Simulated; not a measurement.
# V_Ga-O_N (−2) in a 54-atom cell of GaN (F-43m), part 2 of 2

One charge state (−2) of a complex in GaN (F-43m), run in a cell of 54 host atoms with 1 site emptied and O put on another atom's site.

Plane-wave PAW DFT, r2SCAN; relaxation and single points of a defect supercell at fixed charge in a uniform background.

So far: Starting point; Geometry, r2SCAN.

## 3. Levels and charges at this geometry

Level of this step: plane-wave PAW DFT, r2SCAN; single point of a charged defect supercell on the structure relaxed with r2SCAN; PAW set soft_1.

This run also reports how far each state near the gap is spread.

Input file qm2.point/input.yaml:

```yaml
crystal:
  checkpoint: "../qm2.relax.run"
  host: checkpoint
total_charge: -2
basis:
  ecutwfc: 500
  xc_grid: 2
hamiltonian:
  xc: r2scan
  pseudopotentials: { kind: paw, paw: { folder: soft_1 } }
kpoints:
  mp_grid: { grid: [2, 2, 2], shift: [0.5, 0.5, 0.5] }
scf:
  occupations: { method: fixed }
  max_iter: 100
output:
  forces: true
  eigenvalues: true
  charged_corrections:
    epsilon: 6.0
    static_epsilon: 10.56
    defect_position: [0.375, 0.541667, 0.708333]
  eigenstates: { localisation: true }
  populations: true
  band_densities: [{ bands: [v1, v1] }, { bands: [c1, c1] }]
  write_density: true
  write_potential: true
  volumetric_format: npy
checkpoint:
  read: "../qm2.relax.run"
  write: "../qm2.point.run"
  compress: false
  write_wavefunctions: false
  write_every: 100000
```

On the command line:

```bash
dft run input.yaml --threads 4 --pin off --max-ram 15073MiB --backend cpu --events-out ev --progress --plain --runs-dir out
```

Numbers of over 12 decimals in the logs are rounded to 6 here.

Log:

```text
[...]
crystal.checkpoint: the structure is that of <dir>, a `relax` run, at its step 6: its result, under r2scan at a charge of -2 e; 53 atoms read, 0 with a starting moment; crystal.structure_sha256 for this input is
[...]
Crystal: 53 atoms, lattice volume = 614.353 Å³
Basis set: ecut = 500 eV, 15593 PW (Γ), exchange–correlation on 144×144×144 points (8 copies of the dense FFT grid, shifted against one another)
Bands: 291, of which v1, the nominal top of the filled ones, is band 238 counted from 1 (237 counted from 0)
Symmetry: 1 space group operations
[...]
k-points: 4 of 8 (time reversal used)
[...]
SCF iter   1: F=—  HF=-109130.096259 eV  |F-HF|=—  |Δ(HF+E_count)|=         —  Δρ=1.40e-6  dr2=1.60e-8  dr2_τ=2.46e-10  ethr=1.06e-11  ⟨swp⟩=3.0  Hψ=2869  notcnv=0
[...]
SCF iter   2: F=-109130.096259 eV  HF=-109130.096259 eV  |F-HF|=1.25e-9  |Δ(HF+E_count)|=   2.97e-9  Δρ=9.55e-7  dr2=7.97e-9  dr2_τ=1.08e-10  ethr=3.36e-12  ⟨swp⟩=6.0  Hψ=5685  notcnv=0
SCF 1 converged in 2 iterations: F = -109130.096259 eV  dr2 = 7.97e-9
[...]
SCF converged after 2 iterations
Free energy (F): -109130.096259 eV
[...]
Internal energy: -109130.096259 eV  (E = F + TS)
E sigma→0 (E₀):  -109130.096259 eV
Fermi energy:    10.045334 eV
[...]
--- Forces (eV/Å), atoms counted from 1 ---
  atom   1  Ga    -0.00017804    -0.00050054     0.00066322
  atom   2  N      0.00036454    -0.00039042    -0.00020823
  [... 15 atoms left out ...]
  atom  18  N     -0.00068813     0.00187018     0.00065573
  [... 6 atoms left out ...]
  atom  25  Ga    -0.00294821    -0.00151675     0.00127320
  [... 3 atoms left out ...]
  atom  29  Ga     0.00026043     0.00331248     0.00019717
  atom  30  O     -0.00024990     0.00155636    -0.00003690
  [... 2 atoms left out ...]
  atom  33  Ga    -0.00044390     0.00039227    -0.00024770
  atom  34  N      0.00053722     0.00040835    -0.00052582
  atom  35  N     -0.00046902    -0.00044098    -0.00025292
  [... 10 atoms left out ...]
  atom  46  Ga     0.00059604    -0.00022187    -0.00291644
  [... 3 atoms left out ...]
  atom  50  Ga    -0.00041357     0.00068491    -0.00043483
  [... 1 atom left out ...]
  atom  52  Ga     0.00006823    -0.00071057    -0.00124949
  [... 1 atom left out ...]
  max |Σ_I F_I| component: 4.64e-3 eV/Å
--- Charged-cell corrections in eV (Makov–Payne, q = -2.000 e, ε = 6.000 of the electrons, 10.560 with the ions) ---
[...]
E_corr1          = +1.630788  (monopole, q²α_M/2εL)
  F Makov-Payne    = n/a  (the rows are of the electrons' constant alone; dft place-levels tells what screens the charge)
[...]
--- Band table (eV) ---
[...]
[... further k-points left out ...]
--- Löwdin populations: 53 sites ---
  site symbol       q [e]
     0     Ga     12.1909
     1      N      5.8241
  [... 15 atoms left out ...]
    17      N      5.8588
  [... 6 atoms left out ...]
    24     Ga     12.1134
  [... 3 atoms left out ...]
    28     Ga     12.1132
    29      O      6.7113
  [... 2 atoms left out ...]
    32     Ga     12.1971
    33      N      5.8588
    34      N      5.8590
  [... 10 atoms left out ...]
    45     Ga     12.1134
  [... 3 atoms left out ...]
    49     Ga     12.1971
  [... 1 atom left out ...]
    51     Ga     12.1971
  [... 1 atom left out ...]
  spilling = 0.001891 (of n_electrons = 476.000000)
--- Band densities, each state counted as filled ---
  window                                       electrons  max residual (eV)  cut levels
  bands: [v1, v1]                               2.000000             1.8e-9           0
  bands: [c1, c1]                               2.000000             8.6e-6           0
```

Run time: 55 s. Hardware: 4 threads of Arm Neoverse V2, shared host; peak memory 4.2 GiB.

From eigenstates.tsv, first k-point; energies on the run's zero. The participation number counts the atoms that a state is spread over, of 53; bands count from 0.

| spin | band | energy (eV) | occupation | participation | largest share on | share |
| --- | --- | --- | --- | --- | --- | --- |
| both | 232 | 8.488 | 2.00 | 24.2 | N35 | 0.08 |
| both | 233 | 8.739 | 2.00 | 22.3 | N35 | 0.10 |
| both | 234 | 8.796 | 2.00 | 23.7 | N35 | 0.10 |
| both | 235 | 9.078 | 2.00 | 13.3 | N35 | 0.17 |
| both | 236 | 9.790 | 2.00 | 4.1 | N35 | 0.46 |
| both | 237 | 10.045 | 2.00 | 4.1 | N18 | 0.34 |
| both | 238 | 11.795 | 0.00 | 50.9 | N43 | 0.02 |
| both | 239 | 13.530 | 0.00 | 45.2 | O30 | 0.04 |
| both | 240 | 13.564 | 0.00 | 47.9 | Ga29 | 0.03 |
| both | 241 | 13.663 | 0.00 | 47.4 | Ga44 | 0.04 |
| both | 242 | 13.663 | 0.00 | 46.4 | Ga42 | 0.04 |

Under r2SCAN at the first k-point of a 2×2×2 shifted mesh, the highest filled state is spread over 4 of 53 atoms, and the lowest empty one, 1.75 eV above it, is spread over 51 of 53 atoms.

Valence electrons by atom (Löwdin), nearest atoms first, with the excess over far atoms of the same element, which can also hold differences between inequivalent host sites (the log counts sites from 0):

| atom | distance from the centre (Å) | electrons | excess |
| --- | --- | --- | --- |
| O30 | 1.20 | 6.711 | - |
| Ga46 | 2.47 | 12.113 | -0.078 |
| Ga29 | 2.47 | 12.113 | -0.078 |
| Ga25 | 2.48 | 12.113 | -0.078 |
| N34 | 2.53 | 5.859 | 0.032 |
| N35 | 2.54 | 5.859 | 0.032 |
| N18 | 2.54 | 5.859 | 0.032 |
| Ga50 | 3.28 | 12.197 | 0.006 |

Smooth density of the highest filled band in the bc plane at fractional x = 0.375, through the centre, with atoms of Ga and N and O within 0.45 Å of it.

Ten steps, logarithmic in the rise over the least value, from '0' (0.00 Å⁻³) to '9' (0.45 Å⁻³), each cell a mean:
```
000001000000000001100110000
000000000000000000111100000
000000000000000000023321000
000000000000000012324442100
121110000011000013565553200
133111000011000012589733210
013200000000000001368851110
001100000000000000135652001
000000000000000000012332001
000000000000000012221111000
000000000000000123454210000
000000000000000024677531000
000000000000000013689852100
000000000000000000268862000
000000000000000000014430000
000000000000000001124553111
100000000000000001212444311
000000000000000000101233210
000000000000000000121011100
122100000000000000244210000
134200000000000000135520000
012100000000000000134321000
001210000000000000135410000
000111000000000001112321000
```
Columns run along b (9.5 Å), rows up along c (9.5 Å). Atoms in or near the plane, at fractional coordinates: Ga at (0.00, 0.00), N at (0.08, 0.08), Ga at (0.99, 0.34), N at (0.08, 0.42), Ga at (0.99, 0.67), N at (0.08, 0.75), Ga at (0.33, 0.00), N at (0.42, 0.08), Ga at (0.33, 0.33), N at (0.42, 0.42), Ga at (0.33, 0.67), O at (0.39, 0.76), Ga at (0.67, 0.99), N at (0.75, 0.09) and more.

Smooth density of the lowest empty band in the bc plane at fractional x = 0.375, through the centre, with atoms of Ga and N and O within 0.45 Å of it.

Ten even steps from '_' (-0.07 × 1e-2 Å⁻³) to '@' (3.77 × 1e-2 Å⁻³), each cell a mean:
```
__..__________..____::..______________________________
__....________......::::::..__________________________
____________________........__________________________
__....____________....________________....____________
__--**==..________::**==______________::----..________
__::**@@==____..____--==..____________..::==--________
____::++==..__......__..________________....::..______
________..____..__......______________________________
______________..____::::..____________________________
________________......::::..__________________________
________________________....__________________________
__....____________..::..______________________________
__::==--__________..**%%--____________..::..__________
__::++%%--__________==@@##::__________..--==..________
____::++==____....____--==::____________::==--..______
________..__________..____________________....________
______________..____....______________________________
________________............__________________________
________________________......________________________
__....____________......______________....____________
__--==--__________..**##--____________--==::__________
__::##@@==__________++@@##::__________::++**::____..__
____--**++..__....__..--==::____________::--::____....
______....____..__....________________________________
```
Columns run along b (9.5 Å), rows up along c (9.5 Å). Atoms in or near the plane, at fractional coordinates: Ga at (0.00, 0.00), N at (0.08, 0.08), Ga at (0.99, 0.34), N at (0.08, 0.42), Ga at (0.99, 0.67), N at (0.08, 0.75), Ga at (0.33, 0.00), N at (0.42, 0.08), Ga at (0.33, 0.33), N at (0.42, 0.42), Ga at (0.33, 0.67), O at (0.39, 0.76), Ga at (0.67, 0.99), N at (0.75, 0.09) and more.

Valence density in the bc plane at fractional x = 0.375, through the centre, with atoms of Ga and N and O within 0.45 Å of it. It is the smooth field of the valence electrons, not physical close to the nuclei.

Ten steps, logarithmic in the rise over the least value, from '_' (0 e/Å³) to '@' (12 e/Å³), each cell a mean:
```
@@**--::::::--++%%@@**--::::::--++@@@@**--::::::--++@@
**++--........::==**++--........--++##**--::......::==
--==--::..__....--==----..______..::====--::..____..::
======--::......--++++==::..____..::==++++==::......::
==****++==::....--++##**++::______..--++****==::....::
--++****++--::::--==**##**--..______::++****++==----::
====++**++====++++====++++--..______..--++++++====++++
##==--========##@@##==----::..________..::--==--==%%@@
@@++--::::::--++@@@@**--....______________....::--**@@
**==--........::==**++--..____________________....--++
------::..____..::--==--::..______........________..::
======--::..__..::==++==--::..__....------::..____..::
==****++==::....::==****++==::....::==++**++--::....::
==++****++----::--==++****++--::----==++****++--------
====++**++====++++====++**++====++**====++**++====****
##==--====--==##@@##==--====--==**@@%%++==========%%@@
@@++--::::::--++@@@@**--::::::::++%%@@##----------**@@
++==--........::==**++--........::==**++--::......::==
------::..____..::--==--::..____..::--==--::..__....::
======--::..__..::======--::..__..::==++==--::..__..::
==****++==::....::==****++--::....::==****++--::....::
==++****++----::--==++****++--::::::==++****++----::--
====++**++====++++====++**++==--==++====++**++====++++
%%==--========##@@##========--==**@@##==--====--==##@@
```
Columns run along b (9.5 Å), rows up along c (9.5 Å). Atoms in or near the plane, at fractional coordinates: Ga at (0.00, 0.00), N at (0.08, 0.08), Ga at (0.99, 0.34), N at (0.08, 0.42), Ga at (0.99, 0.67), N at (0.08, 0.75), Ga at (0.33, 0.00), N at (0.42, 0.08), Ga at (0.33, 0.33), N at (0.42, 0.42), Ga at (0.33, 0.67), O at (0.39, 0.76), Ga at (0.67, 0.99), N at (0.75, 0.09) and more.

## 4. What came out

| Item | Value |
| --- | --- |
| charge | −2 |
| total moment | none, the run has no spin polarisation |
| energy gained in the first finished relaxation of this state as set up | 2.19 eV, from the randomly displaced start |
| largest displacement from the ideal sites | 0.22 Å |
| atoms nearest to the centre | O 1.20, Ga 2.47, Ga 2.47, Ga 2.48, N 2.53, N 2.54, N 2.54 Å |
| highest filled state at the first k-point | spread over 4 of 53 atoms |
| lowest empty state at the first k-point | 1.75 eV above it, spread over 51 of 53 atoms |

At charge −2 the cell relaxes by 2.19 eV from its start (a figure that depends in part on that start) in its first finished relaxation; after the last one (r2SCAN) atoms stand up to 0.22 Å from the ideal sites; at the first k-point the highest filled state is spread over 4 of 53 atoms and the lowest empty one lies 1.75 eV above it. The energy fell by 2.190 eV from the randomly displaced start; against the sites as typed, O30 ends farthest off, by 0.22 Å, once the mean shift is taken out. Limits: r2SCAN makes the gap too small and tends to spread out bound carriers.

[Logs are printed without paths, hosts, clocks, repeated set-up lines and the standing remarks that a program may print on its own settings, such as how far it seeks lower states.]

[Hosts, paths, dates, database ids (printed as entryN), source tags and the programs' standing remarks are cut or masked in the printed files.]

[A defect's name tells the site on which it was built; relaxed atoms can leave that site.]

[For some hosts the program warned that the k-mesh of the response run may be too coarse for force constants and the static dielectric constant; such warnings are not shown here.]
